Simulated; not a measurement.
# MoSSe/WS2 (heterobilayer): band edges against the vacuum level, part 2 of 2

How far do hybrids and GW move each band edge of MoSSe/WS2 (heterobilayer) on an absolute scale?

Density functionals and G0W0, plane waves, PAW, Coulomb interaction cut off across the vacuum. Known limits of the many-body steps: not at the basis limit; coarse mesh for a sheet; no spin-orbit coupling.

So far. Step 2 (LDA, 9×9×1 mesh): The gap is indirect, with the least direct gap 0.70 eV higher. Step 3 (HSE06, 9×9×1 mesh): The gap stands +0.58 eV against LDA.

## 4. G0W0@LDA, 245 bands, 9×9×1 mesh

Now the one-shot GW correction: screening in the RPA, then the self-energy of the levels asked for. This step takes PAW set soft_1 files.

This step: G0W0 on LDA, plane waves, PAW; PAW set soft_1.

Input file input.yaml:

```yaml
crystal:
  lattice:
    - [3.1550065893, 0.0, 0.0]
    - [-1.5775032947, 2.7323158554, 0.0]
    - [0.0, 0.0, 41.7]
  atoms:
    - { symbol: Mo, position: [0.3333333333, 0.6666666667, 0.4301214285] }
    - { symbol: S, position: [0.6666666667, 0.3333333333, 0.4668163373] }
    - { symbol: Se, position: [0.6666666667, 0.3333333333, 0.3893680195] }
    - { symbol: W, position: [0.0, 0.0, 0.5734614976] }
    - { symbol: S, position: [0.3333333333, 0.6666666667, 0.6106319805] }
    - { symbol: S, position: [0.3333333333, 0.6666666667, 0.5362741724] }
  periodic: [true, true, false]
kpoints:
  mp_grid: { grid: [9, 9, 1] }
hamiltonian:
  xc: lda
  pseudopotentials: { kind: paw, paw: { folder: soft_1 }, xc_functional: pbe }
scf:
  occupations: { method: fixed }
gw:
  n_empty_bands: 214
  ecut_chi: 41
  qp_bands: [v2, c2]
  qp_kpoints: band_edges
  screening: { model: contour_deformation }
```

Run with:

```sh
$ dft run input.yaml --threads 2 --pin off --max-ram 92160MiB --backend cuda --events-out ev --progress --plain --runs-dir out --devices 1 --max-vram 13GiB
```

Numbers of over 12 decimals in the logs are rounded to 6 here.

The program printed:

```text
GPUs: using 1 of 1 available (devices: 1).
[...]
GPU FFT provider: cuFFT
GPU libraries: cuBLAS 13.8.2, cuFFT 12.4.0, cuSOLVER 12.3.4
Crystal: 6 atoms, lattice volume = 359.474 Å³
Basis set: ecut = 420 eV, 6919 PW (Γ)
Bands: 38, of which v1, the nominal top of the filled ones, is band 31 counted from 1 (30 counted from 0)
Symmetry: 6 space group operations
[...]
k-points: 12 of 81 (time reversal used)
[...]
1    33     -3.0328   -13.8164    -3.7344   -18.6637  0.7423    -1.8815    -1.9200  root
[...]
11    30     -5.8768   -19.0367     0.8053   -18.8459  0.7408    -5.2673    -5.2624  root
    11    31     -5.5955   -18.9231     0.7933   -18.6179  0.7555    -5.1104    -5.1073  root
    11    32     -4.0176   -16.0638    -3.4789   -20.7874  0.7371    -2.7327    -2.7728  root
    11    33     -3.7534   -15.8112    -3.2184   -20.2031  0.7575    -2.5488    -2.5799  root
[key lines of the parts left out:]
SCF converged after 13 iterations
Free energy (F): -22970.631599 eV
Fermi energy:    -5.073082 eV
```

Run time: 53 s. Hardware: 1 × NVIDIA H100 80GB HBM3 (shared by 6 runs) with 2 threads of AMD EPYC 7R13 (Zen 3), shared host; peak memory 1.7 GiB; 73 s of CPU time.

Numbers from this step:

| Quantity | Value |
| --- | --- |
| bands summed | 245 |
| plane waves in the screening matrix | 229 |
| G0W0 gap on the mesh | 1.524 eV |
| k of the valence top | 0, 0, 0 |
| k of the conduction bottom | 0.1111, 0.2222, 0 |
| starting gap on the mesh | 0.9476 eV |
| least direct G0W0 gap on the computed points | 2.335 eV |

The gap on the mesh goes from 0.95 eV to 1.52 eV, a correction of +0.58 eV. Between the two edge states, bare exchange in place of the xc potential would open the gap by 4.96 eV, and correlation takes back 4.39 eV. The start differs from the 0.88 eV found before because this mesh misses an edge.

## 5. G0W0@LDA, 561 bands, 9×9×1 mesh

Another rung: the empty bands reach about as high as the screening cutoff, so the two stay in balance.

input.yaml: that of step 4 with these lines changed.

```diff
@@ -20,5 +20,6 @@
   occupations: { method: fixed }
+  convergence: { dr2_threshold: 1.0e-10 }
 gw:
-  n_empty_bands: 214
-  ecut_chi: 41
+  n_empty_bands: 530
+  ecut_chi: 75.0
   qp_bands: [v2, c2]
```

The program printed:

```text
GPUs: using 1 of 1 available (devices: 1).
[...]
GPU FFT provider: cuFFT
GPU libraries: cuBLAS 13.8.2, cuFFT 12.4.0, cuSOLVER 12.3.4
Crystal: 6 atoms, lattice volume = 359.474 Å³
Basis set: ecut = 420 eV, 6919 PW (Γ)
Bands: 38, of which v1, the nominal top of the filled ones, is band 31 counted from 1 (30 counted from 0)
Symmetry: 6 space group operations
[...]
k-points: 12 of 81 (time reversal used)
[...]
4    33     -3.2676   -14.7180    -4.5186   -20.0950  0.7182    -2.3836    -2.4091  root *
[...]
11    30     -5.8766   -19.0368     0.4769   -18.8459  0.7340    -5.5917    -5.5905  root
    11    31     -5.5952   -18.9231     0.4686   -18.6179  0.7487    -5.4322    -5.4318  root
    11    32     -4.0174   -16.0638    -3.8343   -20.7874  0.7292    -3.1079    -3.1282  root
    11    33     -3.7532   -15.8112    -3.5627   -20.2031  0.7499    -2.9101    -2.9241  root
[key lines of the parts left out:]
SCF converged after 18 iterations
Free energy (F): -22970.631599 eV
Fermi energy:    -5.072855 eV
```

Wall time 1.8 min (1 × NVIDIA H100 80GB HBM3 (shared by 6 runs) with 2 threads); peak memory 2.8 GiB; 2.7 min of CPU time.

This step gave:

| Quantity | Value |
| --- | --- |
| bands summed | 561 |
| plane waves in the screening matrix | 515 |
| G0W0 gap on the mesh | 1.572 eV |
| k of the valence top | 0, 0, 0 |
| k of the conduction bottom | 0.1111, 0.2222, 0 |
| starting gap on the mesh | 0.9476 eV |
| least direct G0W0 gap on the computed points | 2.304 eV |

Against the run with 9×9×1 mesh, 214 empty bands, screening to 41 eV, PAW set soft_1 files, the gap moves by +0.05 eV.

## 6. Edges on one scale

Energies in eV below the vacuum level of the top face. Times are wall times on 1 × NVIDIA H100 80GB HBM3 (shared by 6 runs) with 2 threads of AMD EPYC 7R13 (Zen 3), shared host, good to a factor of about two.

```csv
level,mesh,ionisation potential,electron affinity,difference,time
LDA,9×9×1,5.46,4.59,0.88,7.7 s
HSE06,9×9×1,5.65,4.19,1.46,64 s
"G0W0@LDA, 245 bands",9×9×1,4.98,3.45,1.52,53 s
"G0W0@LDA, 561 bands",9×9×1,5.33,3.75,1.57,1.8 min
```

## 7. Results

```yaml
lda: IP 5.46 eV, EA 4.59 eV
hse06: IP 5.65 eV, EA 4.19 eV
g0w0_lda_561_bands_short_of_the_band_limit: IP 5.33 eV, EA 3.75 eV
estimated_g0w0_limit: IP 5.59 eV, EA 3.98 eV
known_limits: not at the basis limit; coarse mesh for a sheet; no spin-orbit coupling
```

In words: From 245 to 561 bands the ionisation potential grows by +0.35 eV while the gap changes by +0.05 eV. A line in one over the bands estimates limits of 5.59 eV and 3.98 eV. The sheet has a dipole: the vacuum levels of its two faces differ (by 0.78 eV in one of the runs), so the bottom face's values shift. The 9×9×1 mesh misses a band edge: over a band path and the mesh of a run apart the LDA gap is 0.88 eV, so the G0W0 gap over the zone may lie about 0.07 eV below its value on the mesh. Absolute G0W0 levels, the valence edge above all, usually converge more slowly with bands than the gap, and all values hold for this one mesh. The mesh in the plane is coarse for a sheet; gap and any exciton binding can still move on denser ones. The many-body steps are scalar-relativistic: spin-orbit coupling is not in them.

[Paths, hosts, dates, memory and timing lines, banners, echoed tables and standing remarks are left out of the program output.]

[Logs are printed without paths, hosts, clocks, repeated set-up lines and the standing remarks that a program may print on its own settings, such as how far it seeks lower states.]

[Runs of the session that timed out or met a known fault of the program may be left out.]

[Cells called generated may have been cut or substituted from an entry of the Crystallography Open Database or the Materials Project.]

[Hosts, paths, dates, database ids (printed as entryN), source tags and the programs' standing remarks are cut or masked in the printed files.]
